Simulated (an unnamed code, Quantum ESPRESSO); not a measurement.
# Ballistic transmission: 1 layers of LiF(001) between Ag(100) leads, part 2 of 4

How well does the junction conduct in the ballistic limit? It is: 1 layers of LiF(001) between Ag(100) leads.

Quantum ESPRESSO 7.5; plane-wave DFT, PBEsol, GBRV ultrasoft pseudopotentials; cross-check by the unnamed code with PAW datasets.

So far. Step 2 (SCF with pw.x): The run needed 20 iterations to bring the estimated error under 1e-07 Ry; the largest force on any atom, held or free, is 0.53 eV/Å.

## Step 3: The open system

Level of this step: transmission by pwcond, lead and junction from one cell; plane-wave DFT, PBEsol, GBRV ultrasoft pseudopotentials (Quantum ESPRESSO).

prefixt takes both regions from one run: the lead from 0 to bdl, the scattering region from bdl to bds (units of alat). ikind = 1 puts the same lead on both sides. The program's T_tot counts both spins in a run without spin; the tables below give T per spin.

Contents of cond.in:

```
&inputcond
  outdir = './out'
  prefixt = 'scf'
  tran_file = 'cond.dat'
  bdl = 2.8284271247
  bds = 13.0857351314
  ikind = 1
  ewind = 4.0
  epsproj = 1e-05
  nz1 = 7
  energy0 = 0.4
  denergy = -0.4
/
28
  0.00000000 0.00000000 0.00694444
  0.00000000 0.08333333 0.02777778
  0.00000000 0.16666667 0.02777778
  0.00000000 0.25000000 0.02777778
  0.00000000 0.33333333 0.02777778
  0.00000000 0.41666667 0.02777778
  0.00000000 0.50000000 0.01388889
  0.08333333 0.08333333 0.02777778
  0.08333333 0.16666667 0.05555556
  0.08333333 0.25000000 0.05555556
  0.08333333 0.33333333 0.05555556
  0.08333333 0.41666667 0.05555556
  0.08333333 0.50000000 0.02777778
  0.16666667 0.16666667 0.02777778
  0.16666667 0.25000000 0.05555556
  0.16666667 0.33333333 0.05555556
  0.16666667 0.41666667 0.05555556
  0.16666667 0.50000000 0.02777778
  0.25000000 0.25000000 0.02777778
  0.25000000 0.33333333 0.05555556
  0.25000000 0.41666667 0.05555556
  0.25000000 0.50000000 0.02777778
  0.33333333 0.33333333 0.02777778
  0.33333333 0.41666667 0.05555556
  0.33333333 0.50000000 0.02777778
  0.41666667 0.41666667 0.02777778
  0.41666667 0.50000000 0.02777778
  0.50000000 0.50000000 0.00694444
3
```

Run with:

```sh
$ OMP_NUM_THREADS=1 mpirun -n 4 pwcond.x -in cond.in > cond.out
```

The program printed:

```text
[banner, memory and clock lines left out]
Program PWCOND v.7.5 starts

          URL

     ./out/scf.save/

     IMPORTANT: XC functional enforced from input :
     Exchange-correlation= PBESOL
                           (   1   4  10   8   0   0   0)
     Any further DFT definition will be discarded
     Please, verify this is what you really want

     Reading collected, re-writing distributed wavefunctions

===== INPUT FILE containing all the regions =====

     GEOMETRY:

     lattice parameter (alat)  =       5.5454  a.u.
     the volume                =    2231.4853 (a.u.)^3
     the cross section         =      30.7513 (a.u.)^2
     l of the unit cell        =      13.0857 (alat)
     number of atoms/cell      =           19
     number of atomic types    =            3

     crystal axes: (cart. coord. in units of alat)
               a(1) = (  1.0000  0.0000  0.0000 )
               a(2) = (  0.0000  1.0000  0.0000 )
               a(3) = (  0.0000  0.0000 13.0857 )

   Cartesian axes

     site n.     atom                  positions (alat units)
          1        Ag     tau(  1)=(  0.0000  0.0000 13.0857  )
          2        Ag     tau(  2)=(  0.5000  0.5000  0.7071  )
          3        Ag     tau(  3)=(  0.0000  0.0000  1.4142  )
          4        Ag     tau(  4)=(  0.5000  0.5000  2.1213  )
          5        Ag     tau(  5)=(  0.0000  0.0000  2.8284  )
          6        Ag     tau(  6)=(  0.5000  0.5000  3.5355  )
          7        Ag     tau(  7)=(  0.0000  0.0000  4.2426  )
          8        Ag     tau(  8)=(  0.5000  0.5000  4.9497  )
          9        F      tau(  9)=(  0.5000  0.5000  5.8358  )
         10        Li     tau( 10)=(  0.0000  0.0000  5.8358  )
         11        Ag     tau( 11)=(  0.5000  0.5000  6.7218  )
         12        Ag     tau( 12)=(  0.0000  0.0000  7.4289  )
         13        Ag     tau( 13)=(  0.5000  0.5000  8.1360  )
         14        Ag     tau( 14)=(  0.0000  0.0000  8.8431  )
         15        Ag     tau( 15)=(  0.5000  0.5000  9.5502  )
         16        Ag     tau( 16)=(  0.0000  0.0000 10.2573  )
         17        Ag     tau( 17)=(  0.5000  0.5000 10.9644  )
         18        Ag     tau( 18)=(  0.0000  0.0000 11.6715  )
         19        Ag     tau( 19)=(  0.5000  0.5000 12.3786  )

     nr1s                      =           24
     nr2s                      =           24
     nr3s                      =          300
     nr1sx                     =           24
     nr2sx                     =           24
     nr3sx                     =          300
     nr1                       =           25
     nr2                       =           25
     nr3                       =          360
     nr1x                      =           25
     nr2x                      =           25
     nr3x                      =          360

 _______________________________
  Radii of nonlocal spheres:

     type       ibeta     ang. mom.          radius (alat units)
       Ag         1         0                    0.3125
       Ag         2         0                    0.3125
       Ag         3         1                    0.3125
       Ag         4         1                    0.3125
       Ag         5         2                    0.3125
       Ag         6         2                    0.3125
       F          1         0                    0.2546
       F          2         0                    0.2546
       F          3         1                    0.2546
       F          4         1                    0.2546
       Li         1         0                    0.3636
       Li         2         0                    0.3636
       Li         3         0                    0.3636
       Li         4         1                    0.3636
       Li         5         1                    0.3636
----- General information -----

--- T calc. with identical leads (ikind=1) ---

     nrx                       =           24
     nry                       =           24
     nz1                       =            7

     energy0               =         4.0E-01
     denergy               =        -4.0E-01
     nenergy               =          3
     ecut2d                =         4.0E+01
     ewind                 =         4.0E+00
     epsproj               =         1.0E-05

     number of k_|| points=   28
                       cryst. coord.
        k(    1) = (   0.0000000   0.0000000), wk =   0.0069444
        k(    2) = (   0.0000000   0.0833333), wk =   0.0277778
        k(    3) = (   0.0000000   0.1666667), wk =   0.0277778
        k(    4) = (   0.0000000   0.2500000), wk =   0.0277778
        k(    5) = (   0.0000000   0.3333333), wk =   0.0277778
        k(    6) = (   0.0000000   0.4166667), wk =   0.0277778
        k(    7) = (   0.0000000   0.5000000), wk =   0.0138889
        k(    8) = (   0.0833333   0.0833333), wk =   0.0277778
        k(    9) = (   0.0833333   0.1666667), wk =   0.0555556
        k(   10) = (   0.0833333   0.2500000), wk =   0.0555556
        k(   11) = (   0.0833333   0.3333333), wk =   0.0555556
        k(   12) = (   0.0833333   0.4166667), wk =   0.0555556
        k(   13) = (   0.0833333   0.5000000), wk =   0.0277778
        k(   14) = (   0.1666667   0.1666667), wk =   0.0277778
        k(   15) = (   0.1666667   0.2500000), wk =   0.0555556
        k(   16) = (   0.1666667   0.3333333), wk =   0.0555556
        k(   17) = (   0.1666667   0.4166667), wk =   0.0555556
        k(   18) = (   0.1666667   0.5000000), wk =   0.0277778
        k(   19) = (   0.2500000   0.2500000), wk =   0.0277778
        k(   20) = (   0.2500000   0.3333333), wk =   0.0555556
        k(   21) = (   0.2500000   0.4166667), wk =   0.0555556
        k(   22) = (   0.2500000   0.5000000), wk =   0.0277778
        k(   23) = (   0.3333333   0.3333333), wk =   0.0277778
        k(   24) = (   0.3333333   0.4166667), wk =   0.0555556
        k(   25) = (   0.3333333   0.5000000), wk =   0.0277778
        k(   26) = (   0.4166667   0.4166667), wk =   0.0277778
        k(   27) = (   0.4166667   0.5000000), wk =   0.0277778
        k(   28) = (   0.5000000   0.5000000), wk =   0.0069444
----- Information about left/right lead -----

     nocros                   =           18
     noins                    =           54
     norb                     =           90
     norbf                    =          269
     nrz                      =           65

      iorb      type   ibeta   ang. mom.   m       position (alat)
        1        1       1        0        1   taunew(   1)=(  0.0000  0.0000  0.0000)
        2        1       2        0        1   taunew(   2)=(  0.0000  0.0000  0.0000)
[...]
214        1       6        2        4   taunew( 214)=(  0.5000  0.5000  8.1360)
      215        1       6        2        5   taunew( 215)=(  0.5000  0.5000  8.1360)
      216        1       1        0        1   taunew( 216)=(  0.0000  0.0000  8.8431)
      217        1       2        0        1   taunew( 217)=(  0.0000  0.0000  8.8431)
      218        1       3        1        1   taunew( 218)=(  0.0000  0.0000  8.8431)
      219        1       3        1        2   taunew( 219)=(  0.0000  0.0000  8.8431)
      220        1       3        1        3   taunew( 220)=(  0.0000  0.0000  8.8431)
      221        1       4        1        1   taunew( 221)=(  0.0000  0.0000  8.8431)
      222        1       4        1        2   taunew( 222)=(  0.0000  0.0000  8.8431)
      223        1       4        1        3   taunew( 223)=(  0.0000  0.0000  8.8431)
      224        1       5        2        1   taunew( 224)=(  0.0000  0.0000  8.8431)
      225        1       5        2        2   taunew( 225)=(  0.0000  0.0000  8.8431)
      226        1       5        2        3   taunew( 226)=(  0.0000  0.0000  8.8431)
      227        1       5        2        4   taunew( 227)=(  0.0000  0.0000  8.8431)
      228        1       5        2        5   taunew( 228)=(  0.0000  0.0000  8.8431)
      229        1       6        2        1   taunew( 229)=(  0.0000  0.0000  8.8431)
      230        1       6        2        2   taunew( 230)=(  0.0000  0.0000  8.8431)
      231        1       6        2        3   taunew( 231)=(  0.0000  0.0000  8.8431)
      232        1       6        2        4   taunew( 232)=(  0.0000  0.0000  8.8431)
      233        1       6        2        5   taunew( 233)=(  0.0000  0.0000  8.8431)
      234        1       1        0        1   taunew( 234)=(  0.5000  0.5000  9.5502)
      235        1       2        0        1   taunew( 235)=(  0.5000  0.5000  9.5502)
      236        1       3        1        1   taunew( 236)=(  0.5000  0.5000  9.5502)
      237        1       3        1        2   taunew( 237)=(  0.5000  0.5000  9.5502)
      238        1       3        1        3   taunew( 238)=(  0.5000  0.5000  9.5502)
      239        1       4        1        1   taunew( 239)=(  0.5000  0.5000  9.5502)
      240        1       4        1        2   taunew( 240)=(  0.5000  0.5000  9.5502)
      241        1       4        1        3   taunew( 241)=(  0.5000  0.5000  9.5502)
      242        1       5        2        1   taunew( 242)=(  0.5000  0.5000  9.5502)
      243        1       5        2        2   taunew( 243)=(  0.5000  0.5000  9.5502)
      244        1       5        2        3   taunew( 244)=(  0.5000  0.5000  9.5502)
      245        1       5        2        4   taunew( 245)=(  0.5000  0.5000  9.5502)
      246        1       5        2        5   taunew( 246)=(  0.5000  0.5000  9.5502)
      247        1       6        2        1   taunew( 247)=(  0.5000  0.5000  9.5502)
      248        1       6        2        2   taunew( 248)=(  0.5000  0.5000  9.5502)
      249        1       6        2        3   taunew( 249)=(  0.5000  0.5000  9.5502)
      250        1       6        2        4   taunew( 250)=(  0.5000  0.5000  9.5502)
      251        1       6        2        5   taunew( 251)=(  0.5000  0.5000  9.5502)
      252        1       1        0        1   taunew( 252)=(  0.0000  0.0000 10.2573)
      253        1       2        0        1   taunew( 253)=(  0.0000  0.0000 10.2573)
      254        1       3        1        1   taunew( 254)=(  0.0000  0.0000 10.2573)
      255        1       3        1        2   taunew( 255)=(  0.0000  0.0000 10.2573)
      256        1       3        1        3   taunew( 256)=(  0.0000  0.0000 10.2573)
      257        1       4        1        1   taunew( 257)=(  0.0000  0.0000 10.2573)
      258        1       4        1        2   taunew( 258)=(  0.0000  0.0000 10.2573)
      259        1       4        1        3   taunew( 259)=(  0.0000  0.0000 10.2573)
      260        1       5        2        1   taunew( 260)=(  0.0000  0.0000 10.2573)
      261        1       5        2        2   taunew( 261)=(  0.0000  0.0000 10.2573)
      262        1       5        2        3   taunew( 262)=(  0.0000  0.0000 10.2573)
      263        1       5        2        4   taunew( 263)=(  0.0000  0.0000 10.2573)
      264        1       5        2        5   taunew( 264)=(  0.0000  0.0000 10.2573)
      265        1       6        2        1   taunew( 265)=(  0.0000  0.0000 10.2573)
      266        1       6        2        2   taunew( 266)=(  0.0000  0.0000 10.2573)
      267        1       6        2        3   taunew( 267)=(  0.0000  0.0000 10.2573)
      268        1       6        2        4   taunew( 268)=(  0.0000  0.0000 10.2573)
      269        1       6        2        5   taunew( 269)=(  0.0000  0.0000 10.2573)
 ngper, shell number =           97          16
 ngper, n2d =           97          67
---  E-Ef =    0.4000000  k =    0.0000000   0.0000000
---  ie =          1  ik =          1
 Nchannels of the left tip =            1
 Right moving states:
   k1(2pi/a)   k2(2pi/a)   E-Ef (eV)
  -0.2859333  -0.0000020   0.4000000
 Left moving states:
   k1(2pi/a)   k2(2pi/a)   E-Ef (eV)
   0.2859333  -0.0000020   0.4000000

 to transmit
 Band j to band i transmissions and reflections:
    j         i     |T_ij|^2    |R_ij|^2

    1 -->     1     0.56418     0.43582
   Total T_j, R_j =    0.56418  0.43582

E-Ef(ev), T(x2 spins) =    0.4000000   1.1283545
---  E-Ef =    0.0000000  k =    0.0000000   0.0000000
---  ie =          2  ik =          1
 Nchannels of the left tip =            1
 Right moving states:
   k1(2pi/a)   k2(2pi/a)   E-Ef (eV)
  -0.3459634  -0.0000020   0.0000000
 Left moving states:
   k1(2pi/a)   k2(2pi/a)   E-Ef (eV)
   0.3459634  -0.0000020   0.0000000

 to transmit
 Band j to band i transmissions and reflections:
    j         i     |T_ij|^2    |R_ij|^2

    1 -->     1     0.47805     0.52195
   Total T_j, R_j =    0.47805  0.52195

E-Ef(ev), T(x2 spins) =    0.0000000   0.9561092
---  E-Ef =   -0.4000000  k =    0.0000000   0.0000000
---  ie =          3  ik =          1
 Nchannels of the left tip =            1
 Right moving states:
   k1(2pi/a)   k2(2pi/a)   E-Ef (eV)
  -0.4045499  -0.0000020  -0.4000000
 Left moving states:
   k1(2pi/a)   k2(2pi/a)   E-Ef (eV)
   0.4045499  -0.0000020  -0.4000000

 to transmit
 Band j to band i transmissions and reflections:
    j         i     |T_ij|^2    |R_ij|^2

    1 -->     1     0.42093     0.57907
   Total T_j, R_j =    0.42093  0.57907

E-Ef(ev), T(x2 spins) =   -0.4000000   0.8418608
 ngper, shell number =           97          54
 ngper, n2d =           97          69
[... further energies and points left out ...]
---  E-Ef =    0.4000000  k =    0.5000000   0.5000000
---  ie =          1  ik =         28
 Nchannels of the left tip =            0
 Right moving states:
   k1(2pi/a)   k2(2pi/a)   E-Ef (eV)
 Left moving states:
   k1(2pi/a)   k2(2pi/a)   E-Ef (eV)

 to transmit
          E-Ef(ev), T =    0.4000000   0.0000000
---  E-Ef =    0.0000000  k =    0.5000000   0.5000000
---  ie =          2  ik =         28
 Nchannels of the left tip =            0
 Right moving states:
   k1(2pi/a)   k2(2pi/a)   E-Ef (eV)
 Left moving states:
   k1(2pi/a)   k2(2pi/a)   E-Ef (eV)

 to transmit
          E-Ef(ev), T =    0.0000000   0.0000000
---  E-Ef =   -0.4000000  k =    0.5000000   0.5000000
---  ie =          3  ik =         28
 Nchannels of the left tip =            0
 Right moving states:
   k1(2pi/a)   k2(2pi/a)   E-Ef (eV)
 Left moving states:
   k1(2pi/a)   k2(2pi/a)   E-Ef (eV)

 to transmit
          E-Ef(ev), T =   -0.4000000   0.0000000
   T_tot     0.40000      0.20299E+00
   T_tot     0.00000      0.18932E+00
   T_tot    -0.40000      0.17760E+00

Note: The following floating-point exceptions are signalling: IEEE_UNDERFLOW_FLAG
Note: The following floating-point exceptions are signalling: IEEE_UNDERFLOW_FLAG
Note: The following floating-point exceptions are signalling: IEEE_UNDERFLOW_FLAG
Note: The following floating-point exceptions are signalling: IEEE_UNDERFLOW_FLAG
```

Hardware: 4 MPI ranks of Arm Neoverse V1, shared host.

Numbers from this step:

| Quantity | Value |
| --- | --- |
| lead channels at the Fermi level, one spin | 0.9236 |
| transmission at the Fermi level, one spin | 0.09466 |
| conductance | 0.09466 G₀ |

Per spin; mean over the k mesh across the current. Table of open channels, zone mean by energy, zero at the Fermi level:

| energy (eV) | open channels, zone mean |
| --- | --- |
| -0.400 | 0.896 |
| 0.000 | 0.924 |
| 0.400 | 0.951 |

Per spin; mean over the k mesh across the current. The transmission, zone mean by energy, zero at the Fermi level:

| energy (eV) | transmission, zone mean |
| --- | --- |
| -0.400 | 0.0888 |
| 0.000 | 0.0947 |
| 0.400 | 0.101 |

At 0.000 eV; k in fractions of b1, b2. Transmission by k point:

| k1 | k2 | weight | t | channels |
| --- | --- | --- | --- | --- |
| 0 | 0 | 0.006944 | 0.4781 | 1 |
| 0 | 0.08333 | 0.02778 | 0.4232 | 1 |
| 0 | 0.1667 | 0.02778 | 0.2966 | 1 |
| 0 | 0.25 | 0.02778 | 0.194 | 1 |
| 0 | 0.3333 | 0.02778 | 0.08835 | 1 |
| 0 | 0.4167 | 0.02778 | 0.003848 | 1 |
| 0 | 0.5 | 0.01389 | 0 | 0 |
| 0.08333 | 0.08333 | 0.02778 | 0.3739 | 1 |
| 0.08333 | 0.1667 | 0.05556 | 0.2708 | 1 |
| 0.08333 | 0.25 | 0.05556 | 0.172 | 1 |
| 0.08333 | 0.3333 | 0.05556 | 0.07836 | 1 |
| 0.08333 | 0.4167 | 0.05556 | 0.003514 | 1 |
| 0.08333 | 0.5 | 0.02778 | 0.1107 | 2 |
| 0.1667 | 0.1667 | 0.02778 | 0.1998 | 1 |
| 0.1667 | 0.25 | 0.05556 | 0.1268 | 1 |
| 0.1667 | 0.3333 | 0.05556 | 0.05685 | 1 |
| 0.1667 | 0.4167 | 0.05556 | 0.002268 | 1 |
| 0.1667 | 0.5 | 0.02778 | 0.02965 | 2 |
| 0.25 | 0.25 | 0.02778 | 0.07938 | 1 |
| 0.25 | 0.3333 | 0.05556 | 0.02975 | 1 |
| 0.25 | 0.4167 | 0.05556 | 3.60e-4 | 1 |
| 0.25 | 0.5 | 0.02778 | 0 | 0 |
| 0.3333 | 0.3333 | 0.02778 | 0.006516 | 1 |
| 0.3333 | 0.4167 | 0.05556 | 4.90e-4 | 1 |
| 0.3333 | 0.5 | 0.02778 | 0 | 0 |
| 0.4167 | 0.4167 | 0.02778 | 0 | 0 |
| 0.4167 | 0.5 | 0.02778 | 0 | 0 |
| 0.5 | 0.5 | 0.006944 | 0 | 0 |

At no point does T exceed the number of channels.

[end of part 2 of 4]

[Logs are printed without paths, hosts, clocks, repeated set-up lines and the standing remarks that a program may print on its own settings, such as how far it seeks lower states.]

[Hosts, paths, dates, database ids (printed as entryN), source tags and the programs' standing remarks are cut or masked in the printed files.]

[Maps of the electrostatic potential energy from the unnamed code leave out the sawtooth potential of an applied field or a dipole correction, so their vacuum need not be flat; planar profiles and work functions include it.]
